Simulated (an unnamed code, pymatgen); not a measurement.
# Powder pattern of LuCo₃Os₂

```cif
data_sample
_cell_length_a 4.86583
_cell_length_b 4.86583
_cell_length_c 4.15545
_cell_angle_alpha 90.0000
_cell_angle_beta 90.0000
_cell_angle_gamma 120.0000
_space_group_name_H-M_alt 'P6/mmm'
_space_group_IT_number 191
loop_
_space_group_symop_operation_xyz
  'x,y,z'
  '-x,-y,-z'
  'x-y,x,z'
  '-x+y,-x,-z'
  '-y,x-y,z'
  'y,-x+y,-z'
  '-x,-y,z'
  'x,y,-z'
  '-x+y,-x,z'
  'x-y,x,-z'
  'y,-x+y,z'
  '-y,x-y,-z'
  '-y,-x,-z'
  'y,x,z'
  '-x,-x+y,-z'
  'x,x-y,z'
  '-x+y,y,-z'
  'x-y,-y,z'
  'y,x,-z'
  '-y,-x,z'
  'x,x-y,-z'
  '-x,-x+y,z'
  'x-y,-y,-z'
  '-x+y,y,z'
loop_
_atom_site_label
_atom_site_type_symbol
_atom_site_fract_x
_atom_site_fract_y
_atom_site_fract_z
_atom_site_occupancy
  Os1 Os 0.666667 0.333333 0.000000 1
  Lu1 Lu 0.000000 0.000000 0.000000 1
  Co1 Co 0.000000 0.500000 0.500000 1
```

A made-up structure: cell and coordinates come from a PBEsol relaxation of a made-up starting structure.

Q: Which lines appear with neutrons of λ = 1 Å between 1° and 50°, and how strong are they (lines of intensity 1 or more; no thermal factor)?

| 2θ (°) | d (Å) | I | hkl |
| --- | --- | --- | --- |
| 13.629 | 4.2139 | 7.3 | 100 |
| 13.822 | 4.1555 | 29.5 | 001 |
| 23.719 | 2.4329 | 47.0 | 110 |
| 27.554 | 2.0995 | 100.0 | 111 |
| 27.850 | 2.0777 | 22.0 | 002 |
| 30.861 | 1.8792 | 10.0 | 201 |
| 31.127 | 1.8635 | 2.9 | 102 |
| 36.592 | 1.5927 | 2.2 | 210 |
| 36.898 | 1.5800 | 40.9 | 112 |
| 41.705 | 1.4046 | 16.4 | 300 |
| 42.320 | 1.3851 | 3.5 | 003 |
| 44.141 | 1.3307 | 42.1 | 301 |
| 46.601 | 1.2641 | 2.8 | 212 |
| 48.539 | 1.2165 | 24.1 | 220 |
| 49.086 | 1.2037 | 35.1 | 113 |

The strongest lines are 111 at 27.55°, 110 at 23.72° and 301 at 44.14°. Calculated with pymatgen: kinematic powder neutron diffraction, constant wavelength, bound coherent scattering lengths of natural elements, Lorentz factor 1/(sin² θ cos θ), nuclear scattering alone.

Intensity goes as |F|² × multiplicity × Lorentz factor, with F = Σ b exp(−B s²) × Σ exp 2πi(hx + ky + lz) over the elements, s = sin θ/λ (b in fm):

| hkl | s (Å⁻¹) | Os: b·T × phase sum | Lu: b·T × phase sum | Co: b·T × phase sum | abs F | m | L | I |
| --- | --- | --- | --- | --- | --- | --- | --- | --- |
| 111 | 0.238 | 10.70 × (2.00) | 7.21 × (1.00) | 2.49 × (1.00) | 31.1 | 12 | 18.2 | 100.0 |
| 212 | 0.396 | 10.70 × (-1.00) | 7.21 × (1.00) | 2.49 × (-1.00) | 6.0 | 24 | 7.0 | 2.8 |
| 112 | 0.316 | 10.70 × (2.00) | 7.21 × (1.00) | 2.49 × (-1.00) | 26.1 | 12 | 10.5 | 40.9 |

For 111, |F| is 86 % of what all atoms in phase would give; for 212 it is 17 %.

Wall times of the underlying runs (LuCo3Os2), all on 4 threads of Arm Neoverse V1, shared host:

| program | run | level | atoms | k-mesh | cutoff | wall time |
| --- | --- | --- | --- | --- | --- | --- |
| pymatgen | neutron powder pattern | – | – | – | – | 1.6 s |
| unnamed code | cell relaxation | PBEsol, spin-polarised | 6 | 6×6×7 | 420 eV | 69 s |

[Logs are printed without paths, hosts, clocks, repeated set-up lines and the standing remarks that a program may print on its own settings, such as how far it seeks lower states.]

[A formula made up here can match a known compound.]
